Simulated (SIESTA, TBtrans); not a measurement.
**1 layer of Pt in Fe(100), on the host's in-plane sites: electron transport, first of a series**

Aim: the trend of the conductance over a series that starts from 1 layer of Pt in Fe(100), on the host's in-plane sites. The current runs along the third cell vector; the first and last atoms are layers of the leads.

Calculated with SIESTA 5.4.2 and TBtrans 5.4.2; PBE, numerical atomic orbitals (SZP), PseudoDojo norm-conserving files converted to PSML; Green functions with half-infinite leads, in the first sound run; inputs show where later runs differ.

## 1. The structure

The cell holds 18 atoms: 17 Fe and 1 Pt. Its edges and angles: a = 2.830 Å, b = 2.830 Å, c = 26.008 Å, α = 90.0°, β = 90.0°, γ = 90.0°. Regions: left electrode layer, 6 atoms (6 Fe); scattering region, 6 atoms (5 Fe and 1 Pt); right electrode layer, 6 atoms (6 Fe). The structure's axis is c.

As a file:

```xyz
18
Lattice="2.8300 0.0000 0.0000 0.0000 2.8300 0.0000 0.0000 0.0000 26.0082" Properties=species:S:1:pos:R:3 pbc="T T T"
Fe    0.0000    0.0000    0.7075
Fe    1.4150    1.4150    2.1225
Fe    0.0000    0.0000    3.5375
Fe    1.4150    1.4150    4.9525
Fe    0.0000    0.0000    6.3675
Fe    1.4150    1.4150    7.7825
Fe    0.0000    0.0000    9.1975
Fe    1.4150    1.4150   10.6125
Pt    0.0000    0.0000   12.2966
Fe    1.4150    1.4150   13.9807
Fe    0.0000    0.0000   15.3957
Fe    1.4150    1.4150   16.8107
Fe    0.0000    0.0000   18.2257
Fe    1.4150    1.4150   19.6407
Fe    0.0000    0.0000   21.0557
Fe    1.4150    1.4150   22.4707
Fe    0.0000    0.0000   23.8857
Fe    1.4150    1.4150   25.3007
```

## 2. The electrode

First the electrode alone: a periodic run of one principal layer, saved for the self-energies. Its Fermi level is the reference for all that follows.

The input, ELEC.fdf:

```
SystemLabel ELEC
NumberOfAtoms 6
NumberOfSpecies 2
%block ChemicalSpeciesLabel
  1 26 Fe
  2 78 Pt
%endblock ChemicalSpeciesLabel
LatticeConstant 1.0 Ang
%block LatticeVectors
  2.830000 0.000000 0.000000
  0.000000 2.830000 0.000000
  0.000000 0.000000 8.490000
%endblock LatticeVectors
AtomicCoordinatesFormat Ang
%block AtomicCoordinatesAndAtomicSpecies
  0.000000 0.000000 0.707500 1
  1.415000 1.415000 2.122500 1
  0.000000 0.000000 3.537500 1
  1.415000 1.415000 4.952500 1
  0.000000 0.000000 6.367500 1
  1.415000 1.415000 7.782500 1
%endblock AtomicCoordinatesAndAtomicSpecies
%block DM.InitSpin
  1 2.50
  2 2.50
  3 2.50
  4 2.50
  5 2.50
  6 2.50
%endblock DM.InitSpin
XC.Functional GGA
XC.Authors PBE
PAO.BasisSize SZP
PAO.EnergyShift 0.01 Ry
PAO.SplitNorm 0.15
Mesh.Cutoff 300 Ry
ElectronicTemperature 300 K
Spin polarized
MaxSCFIterations 200
SCF.MustConverge true
SCF.DM.Tolerance 0.0001
SCF.H.Tolerance 0.001 eV
SCF.Mixer.Method Pulay
SCF.Mixer.Weight 0.05
SCF.Mixer.History 10
WriteMullikenPop 1
%block kgrid.MonkhorstPack
  10 0 0 0.0
  0 10 0 0.0
  0 0 12 0.0
%endblock kgrid.MonkhorstPack
Diag.ParallelOverK true
TS.HS.Save true
TS.DE.Save true
```

Command:

```sh
> OMP_NUM_THREADS=1 mpirun -n 4 siesta ELEC.fdf > s0.lead.out
```

Output:

```text
[set-up: chosen lines alone; mixer, timer, moment and ruler lines and repeats of a warning are left out throughout]
                           *  WELCOME TO SIESTA  *
reinit: Reading from file ELEC.fdf
reinit: System Label: ELEC
Semicore shell(s) with  8 electrons included in the valence for Fe
Semicore shell(s) with  8 electrons included in the valence for Pt
%block PAO.Basis                 # Define Basis set
# WARNING: This information might be incomplete!
Fe                    5                    # Species label, number of l-shells
 n=3   0   1                         # n, l, Nzeta
   2.379
   1.000
 n=4   0   1                         # n, l, Nzeta
   6.575
   1.000
 n=3   1   1                         # n, l, Nzeta
   2.635
   1.000
 n=4   1   1                         # n, l, Nzeta
   6.575
   1.000
 n=3   2   1                         # n, l, Nzeta
   4.098
   1.000
Pt                    5                    # Species label, number of l-shells
 n=5   0   1                         # n, l, Nzeta
   2.496
   1.000
 n=6   0   1                         # n, l, Nzeta
   6.393
   1.000
 n=5   1   1                         # n, l, Nzeta
   2.949
   1.000
 n=6   1   1                         # n, l, Nzeta
   6.393
   1.000
 n=5   2   1                         # n, l, Nzeta
   4.859
   1.000
%endblock PAO.Basis
siesta: System type = bulk
initatomlists: Number of atoms, orbitals, and projectors:      6    78   108
redata: Spin configuration                          = collinear
redata: Mesh Cutoff                                 =   300.0000 Ry
redata: Max. number of SCF Iter                     =      200
Total number of electrons:    96.000000
siesta: k-grid: Number of k-points = 660
Attempting to read DM from file... Failed...
InitMesh: MESH = 30 x 30 x 90 = 81000
InitMesh: Mesh cutoff (required, used) =   300.000   310.579 Ry
[...]
iscf     Eharris(eV)        E_KS(eV)     FreeEng(eV)     dDmax    Ef(eV) dHmax(eV)
   scf:    1   -20419.090924   -20449.811251   -20449.823120  0.896636 -2.152376  6.772622
   scf:    2   -20451.669290   -20450.753535   -20450.765372  0.015011 -2.371449  6.086415
   scf:    3   -20456.165878   -20454.709332   -20454.722954  0.114936 -4.292566  0.349335
   scf:    4   -20454.660413   -20454.685937   -20454.699814  0.002673 -4.338541  0.462130
   scf:    5   -20454.861931   -20454.778196   -20454.790632  0.020664 -4.174720  0.087600
   scf:    6   -20454.766996   -20454.773615   -20454.786085  0.004013 -4.122147  0.178266
   scf:    7   -20454.784018   -20454.779689   -20454.792180  0.005648 -4.169346  0.019941
   scf:    8   -20454.779708   -20454.779745   -20454.792201  0.000664 -4.159598  0.032941
   scf:    9   -20454.780692   -20454.780166   -20454.792570  0.001902 -4.159642  0.013334
   scf:   10   -20454.780093   -20454.780135   -20454.792527  0.000218 -4.156030  0.023987
   scf:   11   -20454.780173   -20454.780168   -20454.792576  0.000295 -4.161417  0.007571
   scf:   12   -20454.780281   -20454.780212   -20454.792615  0.001040 -4.159159  0.005643
   scf:   13   -20454.780208   -20454.780211   -20454.792619  0.000081 -4.160729  0.000404
SCF Convergence by DM+H criterion
max |DM_out - DM_in|         :     0.0000807986
max |H_out - H_in|      (eV) :     0.0004036737
SCF cycle converged after 13 iterations
[...]
siesta: E_KS(eV) =           -20454.7802
[...]
Max    0.000000    constrained
[...]
siesta: Final energy (eV):
siesta:  Band Struct. =   -3445.798963
siesta:       Kinetic =    9469.962286
siesta:       Hartree =    5050.785949
siesta:         Edftu =       0.000000
siesta:       Eso     =       0.000000
siesta:    Ext. field =       0.000000
siesta:         Exch. =   -2753.308846
siesta:         Corr. =    -157.732178
siesta:     Bulk bias =       0.000000
siesta:   Exch.-corr. =   -2911.041024
siesta:  Ion-electron =  -20092.945473
siesta:       Ion-ion =  -11971.541950
siesta:       Ekinion =       0.000000
siesta: D3 dispersion =       0.000000
siesta:         Total =  -20454.780211
siesta:         Fermi =      -4.160729
[...]
WARNING: BASIS_ENTHALPY and BASIS_HARRIS_ENTHALPY files are deprecated. They will be removed in future releases.
[...]
Mulliken Atomic Populations:
Atom #   charge [q] valence [e]      Sz [e]  Species
     1     0.000000   16.000000    2.143884  Fe
     2     0.000000   16.000000    2.143884  Fe
     3     0.000000   16.000000    2.143884  Fe
     4    -0.000000   16.000000    2.143884  Fe
     5    -0.000000   16.000000    2.143884  Fe
     6    -0.000000   16.000000    2.143884  Fe
-------------------------------------------
 Total     0.000000               12.863305
[...]
Job completed
Job completed
```

The job ended after 34 s (4 MPI ranks of Arm Neoverse V1, shared host; peak memory 0.72 GiB).

This step gave:

```
free energy                                    : -20454.7926 eV
Fermi energy                                   : -4.161 eV
orbitals                                       : 78
largest coupling past the next principal layer : 0 eV
```

SIESTA lists orbital radii in bohr. The longest on the lead's atoms, 6.58 bohr, is 3.48 Å, so two such orbitals overlap up to 6.96 Å; the nearest atoms of layers two apart are 10.11 Å apart. The projectors of the pseudopotentials let the Hamiltonian reach a little farther than the overlap.

A principal layer may touch only the next one. The stored Hamiltonian has no element past the next layer.

## 3. The junction at zero bias, 18 atoms, case layers 1

This step: PBE, numerical atomic orbitals (SZP), PseudoDojo norm-conserving files converted to PSML; periodic run of the junction (SIESTA 5.4.2).

The junction runs as a periodic cell, and its Hamiltonian is saved for the transmission.

The input, DEV.fdf:

```
SystemLabel DEV
NumberOfAtoms 18
NumberOfSpecies 2
%block ChemicalSpeciesLabel
  1 26 Fe
  2 78 Pt
%endblock ChemicalSpeciesLabel
LatticeConstant 1.0 Ang
%block LatticeVectors
  2.830000 0.000000 0.000000
  0.000000 2.830000 0.000000
  0.000000 0.000000 26.008164
%endblock LatticeVectors
AtomicCoordinatesFormat Ang
%block AtomicCoordinatesAndAtomicSpecies
  0.000000 0.000000 0.707500 1
  1.415000 1.415000 2.122500 1
  0.000000 0.000000 3.537500 1
  1.415000 1.415000 4.952500 1
  0.000000 0.000000 6.367500 1
  1.415000 1.415000 7.782500 1
  0.000000 0.000000 9.197500 1
  1.415000 1.415000 10.612500 1
  0.000000 0.000000 12.296582 2
  1.415000 1.415000 13.980664 1
  0.000000 0.000000 15.395664 1
  1.415000 1.415000 16.810664 1
  0.000000 0.000000 18.225664 1
  1.415000 1.415000 19.640664 1
  0.000000 0.000000 21.055664 1
  1.415000 1.415000 22.470664 1
  0.000000 0.000000 23.885664 1
  1.415000 1.415000 25.300664 1
%endblock AtomicCoordinatesAndAtomicSpecies
%block DM.InitSpin
  1 2.50
  2 2.50
  3 2.50
  4 2.50
  5 2.50
  6 2.50
  7 2.50
  8 2.50
  10 2.50
  11 2.50
  12 2.50
  13 2.50
  14 2.50
  15 2.50
  16 2.50
  17 2.50
  18 2.50
%endblock DM.InitSpin
XC.Functional GGA
XC.Authors PBE
PAO.BasisSize SZP
PAO.EnergyShift 0.01 Ry
PAO.SplitNorm 0.15
Mesh.Cutoff 300 Ry
ElectronicTemperature 300 K
Spin polarized
MaxSCFIterations 200
SCF.MustConverge true
SCF.DM.Tolerance 0.0001
SCF.H.Tolerance 0.001 eV
SCF.Mixer.Method Pulay
SCF.Mixer.Weight 0.05
SCF.Mixer.History 10
WriteMullikenPop 1
%block kgrid.MonkhorstPack
  10 0 0 0.0
  0 10 0 0.0
  0 0 2 0.0
%endblock kgrid.MonkhorstPack
%block TS.Elecs
  Left
  Right
%endblock TS.Elecs
%block TS.Elec.Left
  HS ELEC.TSHS
  DM-init bulk
  chemical-potential Left
  semi-inf-direction -A3
  electrode-position 1
  bulk true
  Eta 0.0001 eV
  Out-of-core true
  tbt.Out-of-core false
%endblock TS.Elec.Left
%block TS.Elec.Right
  HS ELEC.TSHS
  DM-init bulk
  chemical-potential Right
  semi-inf-direction +A3
  electrode-position end -1
  bulk true
  Eta 0.0001 eV
  Out-of-core true
  tbt.Out-of-core false
%endblock TS.Elec.Right
%block TS.ChemPots
  Left
  Right
%endblock TS.ChemPots
%block TS.ChemPot.Left
  mu V/2
  contour.eq
    begin
      C-Left
      T-Left
    end
%endblock TS.ChemPot.Left
%block TS.Contour.C-Left
  part circle
  from -120.0 eV + V/2 to -10 kT + V/2
  points 40
  method g-legendre
%endblock TS.Contour.C-Left
%block TS.Contour.T-Left
  part tail
  from prev to inf
  points 10
  method g-fermi
%endblock TS.Contour.T-Left
%block TS.ChemPot.Right
  mu -V/2
  contour.eq
    begin
      C-Right
      T-Right
    end
%endblock TS.ChemPot.Right
%block TS.Contour.C-Right
  part circle
  from -120.0 eV - V/2 to -10 kT - V/2
  points 40
  method g-legendre
%endblock TS.Contour.C-Right
%block TS.Contour.T-Right
  part tail
  from prev to inf
  points 10
  method g-fermi
%endblock TS.Contour.T-Right
TS.Elecs.Neglect.Principal true
TS.Contours.Eq.Pole 2.5 eV
%block TS.Contours.nEq
  neq
%endblock TS.Contours.nEq
%block TS.Contour.nEq.neq
  part line
  from -|V|/2 - 5 kT to |V|/2 + 5 kT
  delta 0.02 eV
  method mid-rule
%endblock TS.Contour.nEq.neq
Diag.ParallelOverK true
SaveElectrostaticPotential true
DM.UseSaveDM true
SolutionMethod diagon
TS.HS.Save true
```

Command:

```sh
> OMP_NUM_THREADS=1 mpirun -n 4 siesta DEV.fdf > s0.scf0.out
```

Output:

```text
[set-up: chosen lines alone; mixer, timer, moment and ruler lines and repeats of a warning are left out throughout]
                           *  WELCOME TO SIESTA  *
reinit: Reading from file DEV.fdf
reinit: System Label: DEV
Semicore shell(s) with  8 electrons included in the valence for Fe
Semicore shell(s) with  8 electrons included in the valence for Pt
# WARNING: This information might be incomplete!
siesta: System type = bulk
initatomlists: Number of atoms, orbitals, and projectors:     18   234   338
redata: Spin configuration                          = collinear
redata: Mesh Cutoff                                 =   300.0000 Ry
redata: Max. number of SCF Iter                     =      200
Total number of electrons:   290.000000
siesta: k-grid: Number of k-points = 116
Attempting to read DM from file... Failed...
InitMesh: MESH = 30 x 30 x 288 = 259200
InitMesh: Mesh cutoff (required, used) =   300.000   310.579 Ry
[...]
iscf     Eharris(eV)        E_KS(eV)     FreeEng(eV)     dDmax    Ef(eV) dHmax(eV)
   scf:    1   -60528.552918   -61201.653153   -61201.681851  0.896137 -1.912746175.383579
   scf:    2    18009.253334   -36413.922247   -36413.944438  0.816189 -0.556810**********
   scf:    3   -60897.278331   -60824.484327   -60824.540356  0.742001 -1.896037135.907590
   scf:    4   -61517.610915   -61489.987055   -61490.028379  0.427664 -2.165690 13.531011
   scf:    5   -61495.724852   -61496.676134   -61496.721545  0.070966 -2.282505 13.293550
   scf:    6   -61498.166689   -61498.463487   -61498.511569  0.043925 -2.473819 12.955369
   scf:    7   -61497.796207   -61499.418965   -61499.467358  0.016997 -2.517252 11.474152
   scf:    8   -61505.422995   -61503.380625   -61503.429308  0.067750 -2.873504  6.165250
   scf:    9   -61509.498301   -61507.400620   -61507.451700  0.062830 -3.771333  4.011899
   scf:   10   -61506.879919   -61507.337011   -61507.387826  0.014055 -3.856485  5.572531
   scf:   11   -61507.610386   -61507.541045   -61507.591877  0.018932 -3.896080  4.803149
   scf:   12   -61507.353004   -61507.736521   -61507.786753  0.039608 -3.897568  2.717686
   scf:   13   -61507.785827   -61507.812568   -61507.862962  0.009105 -3.899268  0.646457
   scf:   14   -61507.850109   -61507.831577   -61507.881892  0.002347 -3.901016  0.735890
   scf:   15   -61507.932303   -61507.887042   -61507.936149  0.008833 -3.898824  0.471079
   scf:   16   -61507.897400   -61507.893152   -61507.941739  0.002894 -3.893893  0.643561
   scf:   17   -61507.907725   -61507.900604   -61507.948878  0.001841 -3.894011  0.547958
   scf:   18   -61507.912925   -61507.906955   -61507.954917  0.001208 -3.892084  0.448527
   scf:   19   -61507.912116   -61507.909862   -61507.957749  0.000517 -3.894288  0.268075
   scf:   20   -61507.932116   -61507.920961   -61507.968214  0.003897 -3.889297  0.172560
   scf:   21   -61507.927093   -61507.923913   -61507.970962  0.002347 -3.886260  0.156868
   scf:   22   -61507.926071   -61507.925065   -61507.972019  0.001832 -3.882300  0.041823
   scf:   23   -61507.925303   -61507.925237   -61507.972181  0.000313 -3.882138  0.089919
   scf:   24   -61507.926075   -61507.925681   -61507.972594  0.000774 -3.879577  0.035178
[... further lines left out ...]
   scf:   31   -61507.926812   -61507.926797   -61507.973656  0.000131 -3.875464  0.009130
   scf:   32   -61507.926933   -61507.926862   -61507.973718  0.000307 -3.875029  0.007139
   scf:   33   -61507.926971   -61507.926914   -61507.973768  0.000309 -3.874449  0.008437
   scf:   34   -61507.926921   -61507.926918   -61507.973772  0.000038 -3.874401  0.007876
   scf:   35   -61507.926990   -61507.926952   -61507.973805  0.000282 -3.874030  0.009724
   scf:   36   -61507.926950   -61507.926951   -61507.973805  0.000039 -3.874030  0.009439
   scf:   37   -61507.926952   -61507.926951   -61507.973808  0.000094 -3.874173  0.011007
   scf:   38   -61507.926916   -61507.926935   -61507.973789  0.000161 -3.874399  0.015043
   scf:   39   -61507.926971   -61507.926953   -61507.973811  0.000218 -3.874121  0.008060
   scf:   40   -61507.926945   -61507.926949   -61507.973809  0.000062 -3.874134  0.005365
   scf:   41   -61507.926968   -61507.926959   -61507.973816  0.000066 -3.874021  0.005333
   scf:   42   -61507.926946   -61507.926952   -61507.973811  0.000046 -3.874101  0.006539
   scf:   43   -61507.926998   -61507.926974   -61507.973828  0.000199 -3.873882  0.003983
   scf:   44   -61507.927042   -61507.927005   -61507.973850  0.000333 -3.873660  0.005816
   scf:   45   -61507.927020   -61507.927013   -61507.973854  0.000100 -3.873575  0.003591
   scf:   46   -61507.927021   -61507.927017   -61507.973856  0.000056 -3.873550  0.001646
   scf:   47   -61507.927024   -61507.927020   -61507.973858  0.000066 -3.873446  0.001806
   scf:   48   -61507.927025   -61507.927022   -61507.973859  0.000039 -3.873407  0.001514
   scf:   49   -61507.927027   -61507.927025   -61507.973861  0.000055 -3.873340  0.001334
   scf:   50   -61507.927032   -61507.927028   -61507.973862  0.000070 -3.873279  0.001293
   scf:   51   -61507.927039   -61507.927033   -61507.973864  0.000123 -3.873168  0.000850
   scf:   52   -61507.927040   -61507.927037   -61507.973865  0.000063 -3.873171  0.001431
   scf:   53   -61507.927038   -61507.927037   -61507.973865  0.000020 -3.873145  0.001802
   scf:   54   -61507.927044   -61507.927041   -61507.973865  0.000082 -3.873102  0.000806
SCF Convergence by DM+H criterion
max |DM_out - DM_in|         :     0.0000824176
max |H_out - H_in|      (eV) :     0.0008060017
SCF cycle converged after 54 iterations
[...]
siesta: E_KS(eV) =           -61507.9270
[...]
Max    0.207834    constrained
[...]
siesta: Final energy (eV):
siesta:  Band Struct. =  -10331.532887
siesta:       Kinetic =   27856.013484
siesta:       Hartree =   15183.760508
siesta:         Edftu =       0.000000
siesta:       Eso     =       0.000000
siesta:    Ext. field =       0.000000
siesta:         Exch. =   -8412.056148
siesta:         Corr. =    -485.878635
siesta:     Bulk bias =       0.000000
siesta:   Exch.-corr. =   -8897.934783
siesta:  Ion-electron =  -59801.068929
siesta:       Ion-ion =  -35848.697320
siesta:       Ekinion =       0.000000
siesta: D3 dispersion =       0.000000
siesta:         Total =  -61507.927041
siesta:         Fermi =      -3.873102
siesta: Atomic forces (eV/Ang):
siesta:      1    0.000000    0.000000   -0.010249
siesta:      2   -0.000000   -0.000000   -0.006000
siesta:      3    0.000000    0.000000   -0.004305
siesta:      4   -0.000000    0.000000    0.026033
siesta:      5    0.000000   -0.000000   -0.104894
siesta:      6    0.000000    0.000000   -0.207834
siesta:      7    0.000000   -0.000000   -0.055556
siesta:      8   -0.000000    0.000000    0.033378
siesta:      9    0.000000    0.000000    0.011373
siesta:     10    0.000000    0.000000   -0.019366
siesta:     11    0.000000    0.000000    0.059953
siesta:     12    0.000000    0.000000    0.206433
siesta:     13   -0.000000   -0.000000    0.107385
siesta:     14    0.000000    0.000000   -0.025487
siesta:     15   -0.000000    0.000000    0.004026
siesta:     16    0.000000    0.000000    0.007080
siesta:     17    0.000000    0.000000    0.009609
siesta:     18    0.000000    0.000000    0.000375
siesta: ----------------------------------------
siesta:    Tot    0.000000    0.000000    0.031954
[...]
WARNING: BASIS_ENTHALPY and BASIS_HARRIS_ENTHALPY files are deprecated. They will be removed in future releases.
[...]
Mulliken Atomic Populations:
Atom #   charge [q] valence [e]      Sz [e]  Species
     1    -0.000219   16.000219    2.135827  Fe
     2     0.000181   15.999819    2.141086  Fe
     3     0.000186   15.999814    2.147993  Fe
     4    -0.000802   16.000802    2.121389  Fe
     5    -0.004465   16.004465    2.136532  Fe
     6    -0.008524   16.008524    2.250282  Fe
     7    -0.024903   16.024903    2.374989  Fe
     8     0.212983   15.787017    2.963325  Fe
     9    -0.348835   18.348835    0.306920  Pt
    10     0.213123   15.786877    2.963254  Fe
    11    -0.025031   16.025031    2.375212  Fe
    12    -0.008519   16.008519    2.250132  Fe
    13    -0.004327   16.004327    2.135895  Fe
    14    -0.000950   16.000950    2.122048  Fe
    15     0.000194   15.999806    2.147974  Fe
    16     0.000324   15.999676    2.140446  Fe
    17    -0.000366   16.000366    2.136439  Fe
    18    -0.000049   16.000049    2.130610  Fe
-------------------------------------------
 Total     0.000000               38.980353
[...]
Job completed
Job completed
```

It took 4.1 min on 4 MPI ranks; peak memory 0.9 GiB.

This step gave:

| Property | Result |
| --- | --- |
| free energy | -61507.9739 eV |
| Fermi energy | -3.873 eV |
| orbitals | 234 |

Mulliken moment by atom:

```
atom  Mulliken moment (μB)
 Fe1                  2.14
 Fe2                  2.14
 Fe3                  2.15
 Fe4                  2.12
 Fe5                  2.14
 Fe6                  2.25
 Fe7                  2.38
 Fe8                  2.96
 Pt9                  0.31
Fe10                  2.96
Fe11                  2.38
Fe12                  2.25
Fe13                  2.14
Fe14                  2.12
Fe15                  2.15
Fe16                  2.14
Fe17                  2.14
Fe18                  2.13
```

This run is periodic; the leads' self-energies come in only at the next step.

(Continued in part 2 of 4.)

[Logs are printed without paths, hosts, clocks, repeated set-up lines and the standing remarks that a program may print on its own settings, such as how far it seeks lower states.]

[Hosts, paths, dates, database ids (printed as entryN), source tags and the programs' standing remarks are cut or masked in the printed files.]

[The hand estimate by Mott's formula is printed only where it lies within 25 % of the full integral.]
